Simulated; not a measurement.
## TlSe3I: complex band structure

Wanted: the relaxed cell of TlSe3I, its band edges and its decay constants. It is built by putting Se for O in the TlIO3 structure of space group R3m, with the volume rescaled by atomic radii. The parent structure comes from the Materials Project.

Method: r2SCAN DFT, plane waves, PAW files, in the first sound run; inputs show where later runs differ.

Most raw output is cut from this account.

The structure was built from a prototype and need not be the compound's stable phase.

**1. Starting point**

Symmetry: R3m, No. 160, trigonal system. Conventional cell: a = 7.347 Å, b = 7.347 Å, c = 9.288 Å, α = 90.00°, β = 90.00°, γ = 120.00°. Tl has 3 Se at 3.43 Å nearest. Nearest to I lie 3 Se at 2.12 Å. Nearest to Se lie 1 I at 2.12 Å and 1 Tl at 3.43 Å. It derives from TlIO3. Se for O in the TlIO3 structure of space group R3m. Farther neighbours and most contacts between anions are not listed.

**2. Relaxing the new crystal**

The substituted atoms don't fit the parent's cell, so cell and atoms relax together. A small smearing keeps the run stable in case the gap closes on the way.

File input.yaml:

```yaml
crystal:
  lattice:
    - [3.6733829967, 2.120828662, 3.095863765]
    - [-3.6733829967, 2.120828662, 3.095863765]
    - [0.0, -4.2416573239, 3.095863765]
  atoms:
    - { symbol: Tl, position: [0.00875085, 0.00875085, 0.00875085] }
    - { symbol: I, position: [0.50186733, 0.50186733, 0.50186733] }
    - { symbol: Se, position: [0.90328765, 0.46189709, 0.46189709] }
    - { symbol: Se, position: [0.46189709, 0.90328765, 0.46189709] }
    - { symbol: Se, position: [0.46189709, 0.46189709, 0.90328765] }
kpoints:
  mp_grid: { grid: [4, 4, 4] }
scf:
  occupations: { method: gaussian, width: 0.03 }
hamiltonian:
  xc: r2scan
output:
  forces: true
  stress: true
relax:
  f_tol: 0.02
  max_steps: 60
  cell: {}
```

On the command line:

```bash
$ dft run input.yaml --threads 2 --pin off --max-ram 4096MiB --backend cpu --events-out ev --progress --plain --runs-dir out
```

Wall time 4.1 min (2 threads of Intel Xeon Platinum 8375C at 2.90GHz (Ice Lake), shared host); peak memory 0.9 GiB.

Relaxation path (22 of 25):

```
step  energy less that of the first step (eV)  largest force component (eV/Å)  pressure (GPa)  volume (Å³)
   1                                   0.0000                         10.8169           24.81       144.71
   2                                  -3.8946                          1.3607            5.32       152.71
   3                                  -4.3337                          0.6430            2.70       158.60
   4                                  -4.5189                          0.6327            0.49       166.25
   6                                  -4.6762                          0.0261            0.34       169.88
   7                                  -4.6807                          0.0550            0.06       172.47
   8                                  -4.6825                          0.0803           -0.03       173.74
   9                                  -4.6889                          0.0988            0.05       174.31
  10                                  -4.7027                          0.0507            0.14       175.34
  11                                  -4.7036                          0.0380            0.06       175.91
  12                                  -4.7041                          0.0280            0.01       175.71
  14                                  -4.7336                          1.4049            1.63       168.35
  15                                  -5.0404                          1.6767            4.94       175.74
  16                                  -5.5758                          0.6125            0.80       189.37
  17                                  -5.8136                          0.7814            1.15       206.86
  18                                  -6.0699                          0.2574            0.00       216.99
  19                                  -6.1105                          0.2445           -0.13       214.90
  20                                  -6.1835                          0.2050           -0.21       206.75
  22                                  -6.2803                          0.1498            0.15       189.50
  23                                  -6.2882                          0.0858            0.05       191.17
  24                                  -6.2911                          0.0092            0.00       192.68
 25*                                  -6.2960                          0.0094            0.00       192.68
```

Relaxation steps marked * repeat the geometry before them on a plane-wave basis chosen anew for their cell, so energy and pressure can jump there. Other such steps can lie between the rows shown.

The run keeps the 6 symmetry operations that it works with, so distortions that break them were not tested.

```
     cell as run  before  after   change
           a (Å)   5.251  5.781  +10.1 %
           b (Å)   5.251  5.781  +10.1 %
           c (Å)   5.251  5.781  +10.1 %
           α (°)   88.78  87.44   -1.5 %
           β (°)   88.78  87.44   -1.5 %
           γ (°)   88.78  87.44   -1.5 %
volume (Å³/atom)   28.94  38.54  +33.1 %
```

The atoms that moved most (Å, as changes of fractional coordinates times the final cell):

```
atom      dx      dy      dz  length
  I2   0.000   0.000   1.346   1.346
 Se3   1.025   0.592  -0.312   1.224
 Se4  -1.025   0.592  -0.312   1.224
 Se5   0.000  -1.183  -0.312   1.224
 Tl1   0.000   0.000  -0.410   0.410
```

Final coordinates:

```cif
data_structure
_symmetry_space_group_name_H-M 'P 1'
_symmetry_Int_Tables_number 1
_cell_length_a 5.7814
_cell_length_b 5.7814
_cell_length_c 5.7814
_cell_angle_alpha 87.442
_cell_angle_beta 87.442
_cell_angle_gamma 87.442
_cell_volume 192.68
loop_
_atom_site_label
_atom_site_type_symbol
_atom_site_fract_x
_atom_site_fract_y
_atom_site_fract_z
_atom_site_occupancy
Tl1 Tl 0.96957 0.96957 0.96957 1
I2 I 0.63070 0.63070 0.63070 1
Se3 Se 0.04439 0.34652 0.34652 1
Se4 Se 0.34652 0.04439 0.34652 1
Se5 Se 0.34652 0.34652 0.04439 1
```

This step gave:

```yaml
free_energy: -35420.9472 eV
fermi_energy: 4.508 eV
pressure: 0.004498 GPa
```

The largest force component on a free atom ends at 0.0094 eV/Å.

**3. The bulk crystal and its band edges**

The energy window and the wavevectors of the next steps follow from the band edges, so these are searched first, off the mesh as well.

File input.yaml:

```yaml
crystal:
  lattice:
    - [3.9958094916, 2.3069816856, 3.483706403]
    - [-3.9958094916, 2.3069816856, 3.483706403]
    - [0.0, -4.6139633712, 3.483706403]
  atoms:
    - { symbol: Tl, position: [-0.030433816, -0.030433816, -0.030433816] }
    - { symbol: I, position: [0.6307045275, 0.6307045275, 0.6307045275] }
    - { symbol: Se, position: [1.044392709, 0.3465182948, 0.3465182948] }
    - { symbol: Se, position: [0.3465182948, 1.044392709, 0.3465182948] }
    - { symbol: Se, position: [0.3465182948, 0.3465182948, 1.044392709] }
kpoints:
  mp_grid: { grid: [4, 4, 4] }
  band_path: { path: [VBM, CBM], npoints: 30 }
scf:
  occupations: { method: fixed }
hamiltonian:
  xc: r2scan
output:
  eigenvalues: true
  write_potential: true
  write_density: true
  volumetric_format: npy
  elf: true
```

Elapsed: 76 s, on 2 threads; peak memory 0.91 GiB; 2.5 min of CPU time.

Numbers from this step:

```yaml
fermi_energy: 3.834 eV
gap_on_the_k_mesh: 1.348 eV
gap_on_path: 1.286 eV, by band count; negative where bands overlap
direct_gap_on_path: 1.385 eV
edge_places_on_path: 0, 1.177 1/A along the path
```

The electronic bands at the labelled points (eV, zero at the Fermi level (highest filled level under fixed occupations); # counts the bands kept):

```
  point     #7     #8     #9    #10   #11   #12   #13   #14
    VBM  -1.00  -0.38  -0.03   0.06  1.68  2.47  2.52  4.24
halfway  -1.02  -0.66  -0.44  -0.41  1.45  2.44  2.65  4.07
    CBM  -0.79  -0.68  -0.64  -0.04  1.35  2.31  2.78  3.77
```

ELF in the ac plane of the cell as run, not the conventional one, at fractional y = 0.347, with atoms of Se within 0.2 Å of it. It is the smooth field of the valence electrons, not physical close to the nuclei.

Values, 16 rows by 16 columns, each cell a mean:
```
0.08 0.34 0.72 0.86 0.86 0.74 0.69 0.74 0.66 0.40 0.10 0.03 0.02 0.01 0.02 0.03
0.05 0.26 0.66 0.85 0.88 0.85 0.77 0.64 0.40 0.15 0.06 0.06 0.04 0.02 0.01 0.02
0.02 0.11 0.40 0.68 0.78 0.74 0.58 0.34 0.15 0.11 0.17 0.22 0.15 0.06 0.02 0.01
0.01 0.03 0.09 0.24 0.36 0.33 0.19 0.10 0.13 0.28 0.45 0.48 0.35 0.15 0.04 0.02
0.03 0.03 0.02 0.02 0.04 0.04 0.05 0.10 0.29 0.52 0.63 0.63 0.48 0.22 0.06 0.03
0.24 0.30 0.21 0.07 0.02 0.01 0.03 0.14 0.39 0.60 0.67 0.63 0.45 0.17 0.06 0.10
0.65 0.73 0.67 0.40 0.10 0.02 0.02 0.08 0.27 0.50 0.60 0.52 0.28 0.11 0.15 0.40
0.80 0.85 0.83 0.66 0.27 0.05 0.02 0.03 0.11 0.27 0.39 0.29 0.13 0.15 0.40 0.66
0.72 0.79 0.84 0.74 0.39 0.09 0.04 0.02 0.03 0.08 0.14 0.10 0.10 0.34 0.64 0.74
0.37 0.44 0.71 0.70 0.40 0.12 0.06 0.04 0.02 0.02 0.03 0.05 0.19 0.58 0.77 0.69
0.30 0.21 0.51 0.59 0.36 0.16 0.12 0.09 0.05 0.02 0.01 0.04 0.33 0.74 0.85 0.74
0.65 0.50 0.58 0.56 0.43 0.36 0.40 0.39 0.27 0.10 0.02 0.04 0.36 0.78 0.88 0.86
0.79 0.68 0.63 0.60 0.56 0.59 0.70 0.74 0.66 0.40 0.07 0.02 0.24 0.68 0.85 0.86
0.65 0.57 0.59 0.63 0.58 0.51 0.71 0.84 0.83 0.67 0.21 0.02 0.09 0.40 0.66 0.72
0.33 0.38 0.57 0.68 0.50 0.21 0.44 0.79 0.85 0.73 0.30 0.03 0.03 0.11 0.26 0.34
0.12 0.33 0.65 0.79 0.65 0.30 0.37 0.72 0.80 0.65 0.24 0.03 0.01 0.02 0.05 0.08
```
Columns run along a (5.8 Å), rows up along c (5.8 Å). Atoms in or near the plane, at fractional coordinates: Se at (0.04, 0.35), Se at (0.35, 0.04).

Valence density in the ac plane of the cell as run, not the conventional one, at fractional y = 0.347, with atoms of Se within 0.2 Å of it. It is the smooth field of the valence electrons, not physical close to the nuclei.

Ten steps, logarithmic in the rise over the least value, from '0' (0 e/Å³) to '9' (27 e/Å³), each cell a mean:
```
0012465310000000
0001222110000000
0000111000000000
0000000000000000
0000000000000000
0000000000000000
0100000000000000
2211000000000011
5531000000000013
9952100000000125
9962100000000126
6642111000000124
3322222110000012
1122465310000001
0113699521000000
0013699520000000
```
Columns run along a (5.8 Å), rows up along c (5.8 Å). Atoms in or near the plane, at fractional coordinates: Se at (0.04, 0.35), Se at (0.35, 0.04).

Electrostatic potential energy in the ac plane of the cell as run, not the conventional one, at fractional y = 0.347, with atoms of Se within 0.2 Å of it. With pseudopotentials it is smooth inside the atoms' cores, unlike the true potential.

Values in eV, 16 rows by 16 columns, each cell a mean:
```
  9   8   6  -3 -14 -11 -13 -14  -2   6   8   9   9   9   9   9
  9   9   8   5  -2  -9  -9  -3   4   7   9   9   9   9   9   9
  9   9   9   8   7   5   4   6   7   8   9   9   9   9   9   9
  9   9   9   9   9   8   8   8   9   9   9   9   9   9   9   9
  9   9   9  10  10  10   9   9   9   9   9   9   9   9   9   9
  8   9   9   9  10  10  10  10   9   9   9   9   9   9   9   8
  5   6   8   9   9  10  10  10  10   9   9   9   9   8   7   6
 -7  -5   1   6   9   9  10  10  10  10   9   9   9   7   4  -2
-13 -13 -11   0   7   9   9  10  10  10  10   9   8   6  -3 -14
 -4  -5 -13  -8   5   8   9   9  10  10  10   9   8   4  -9 -13
 -3  -3 -12 -10   3   6   8   9   9  10  10  10   8   5  -9 -11
-10 -11 -15  -7   1   3   5   7   9   9  10  10   9   7  -2 -14
-11 -12  -8  -4  -7 -10  -8   0   6   9   9  10   9   8   5  -3
  3   2   1  -8 -15 -12 -13 -11   1   8   9   9   9   9   8   6
  7   6   2 -12 -11  -3  -5 -13  -5   6   9   9   9   9   9   8
  8   7   3 -11 -10  -3  -4 -13  -7   5   8   9   9   9   9   9
```
Columns run along a (5.8 Å; values clipped at the 3rd and 97th percentile), rows up along c (5.8 Å). Atoms in or near the plane, at fractional coordinates: Se at (0.04, 0.35), Se at (0.35, 0.04).

The searched edges give 1.29 eV, under the 1.35 eV of the mesh, which misses an edge.

**4. Complex bands**

This step: r2SCAN DFT, plane waves, PAW files; complex bands by layer matching along the plane's normal.

The same crystal is laid in a cell whose first two vectors span the (110) plane (indices of the standard conventional cell, whose axes can be ordered otherwise than in the bulk input). At fixed energy and wavevector in the plane the solver finds all kz, real and complex. A few wavevectors are listed, (0, 0) and (0, -0.5) in units of the plane's reciprocal vectors; the slowest state needn't be among them.

File input.yaml:

```yaml
crystal:
  lattice:
    - [5.781424417, 0.0, 0.0]
    - [0.51609472, 8.340692144, 0.0]
    - [0.25804736, 4.170346072, 3.995809492]
  atoms:
    - { symbol: Tl, position: [0.969566184, 0.969566184, 0.0] }
    - { symbol: I, position: [0.6307045275, 0.6307045275, 0.0] }
    - { symbol: Se, position: [0.3465182948, 0.3465182948, 0.6978744142] }
    - { symbol: Se, position: [0.044392709, 0.3465182948, 0.0] }
    - { symbol: Se, position: [0.3465182948, 0.044392709, 0.3021255858] }
kpoints:
  mp_grid: { grid: [6, 6, 6] }
scf:
  occupations: { method: fixed }
hamiltonian:
  xc: r2scan
output:
  eigenvalues: true
  transmission:
    leads: [[0, 0]]
    kpoints: [[0.0, 0.0], [0.0, -0.5]]
    e_range: [-1.0, 2.29]
    de: 0.05
```

Elapsed: 3.7 min, on 2 threads; peak memory 2.7 GiB.

This step gave:

```
free energy                                               : -35420.9473 eV
Fermi energy                                              : 3.864 eV
gap on the k-mesh                                         : 1.318 eV
level to which the leads are filled                       : 0.6591 eV from the Fermi level
decay constant at the filling level, zone centre          : 0.2369 Å⁻¹
decay constant at the filling level, slowest listed point : 0.2369 Å⁻¹
```

K parallel (0, 0); values up to 1.5 1/Å, a degenerate pair printed once or twice; energies at which all values exceed this have no row. Table of Im kz of the slowest decaying states by energy, zero at the highest filled level on the SCF mesh:

```
energy (eV)  decay 1 (Å⁻¹)  decay 2 (Å⁻¹)  decay 3 (Å⁻¹)  decay 4 (Å⁻¹)
      -1.00         0.0872          0.162          0.186          0.235
      -0.85          0.171          0.210          0.221          0.495
      -0.75         0.0614          0.181          0.193          0.281
      -0.60         0.0428          0.196          0.287          0.355
      -0.50          0.236          0.315          0.385          0.478
      -0.35         0.0920          0.269          0.337          0.419
      -0.20         0.0925          0.168          0.289          0.332
      -0.10          0.130          0.196          0.299          0.306
       0.00          0.212          0.253          0.274          0.307
       0.05          0.217          0.269          0.288          0.310
       0.15          0.225          0.273          0.315          0.336
       0.30          0.232          0.285          0.320          0.379
       0.45          0.236          0.297          0.322          0.406
       0.55          0.237          0.303          0.322          0.418
       0.70          0.236          0.310          0.320          0.400
       0.80          0.234          0.313          0.318          0.384
       0.95          0.229          0.312          0.315          0.355
       1.10          0.222          0.303          0.313          0.313
       1.20          0.216          0.270          0.295          0.308
       1.35          0.165          0.213          0.272          0.290
       1.45          0.232           0.26          0.265          0.444
       1.60          0.162          0.256          0.273          0.444
       1.75          0.189          0.269          0.289          0.421
       1.85          0.165          0.261          0.313          0.401
       2.00          0.125          0.245          0.331          0.381
       2.10         0.0887          0.231          0.336          0.372
       2.25          0.202          0.338          0.361          0.527
```

K parallel (0, -0.5); values up to 1.5 1/Å, a degenerate pair printed once or twice; energies at which all values exceed this have no row. Table of Im kz of the slowest decaying states by energy, zero at the highest filled level on the SCF mesh:

```
energy (eV)  decay 1 (Å⁻¹)  decay 2 (Å⁻¹)  decay 3 (Å⁻¹)  decay 4 (Å⁻¹)
     -1.000         0.0831          0.329          0.461          0.490
     -0.800         0.0774          0.151          0.350          0.479
     -0.600          0.145          0.147          0.485          0.894
     -0.400          0.181          0.200          0.507          0.864
     -0.200          0.233          0.251          0.515          0.832
      0.000          0.139          0.262          0.295          0.515
      0.200          0.234          0.307          0.323          0.511
      0.400          0.257          0.343          0.351          0.509
      0.600          0.266          0.358          0.365          0.512
      0.800          0.271          0.349          0.371          0.518
      1.000          0.288          0.385          0.523          0.598
      1.200          0.238          0.407          0.528          0.538
      1.400          0.235          0.453          0.531           1.33
      1.600          0.224          0.244          0.437          0.533
      1.800          0.204          0.291          0.420          0.534
      2.000          0.171          0.308          0.395          0.535
      2.200          0.106          0.321          0.355          0.534
```

At the listed wavevectors the last open channel is at -0.10 eV and the next at +1.35 eV on the grid. At +0.65 eV, the grid energy nearest the filling level (the middle of the gap on the SCF mesh), the slowest state at the listed wavevectors decays with κ = 0.237 Å⁻¹, its amplitude falling by e over 4.2 Å. Through 1 nm of this crystal that state's transmission falls by exp(−2 × 0.237 Å⁻¹ × 10 Å) = 0.0088.

**5. Outcome**

* band gap: 1.29 eV
* least decay constant at mid-gap, normal to (110): 0.237 Å⁻¹

What this shows: With r2SCAN, the slowest decay at the wavevectors tried is κ = 0.237 Å⁻¹, normal to (110). Through such a film the transmission near mid-gap falls as exp(−2κd), a factor of ten every 4.9 Å. A free electron under a barrier of half the gap would need a mass of 0.33 mₑ to decay at this rate. The compound is made up by substitution; its stability against other phases and against distortions of the cell's symmetry was not tested. r2SCAN still narrows gaps, if less than LDA and GGA do, while spin-orbit coupling, left out here, narrows them in compounds of heavy elements, so the error in κ can go either way.

[Logs are printed without paths, hosts, clocks, repeated set-up lines and the standing remarks that a program may print on its own settings, such as how far it seeks lower states.]

[Hosts, paths, dates, database ids (printed as entryN), source tags and the programs' standing remarks are cut or masked in the printed files.]

[New means built here by substitution; the compound itself may be known and measured.]
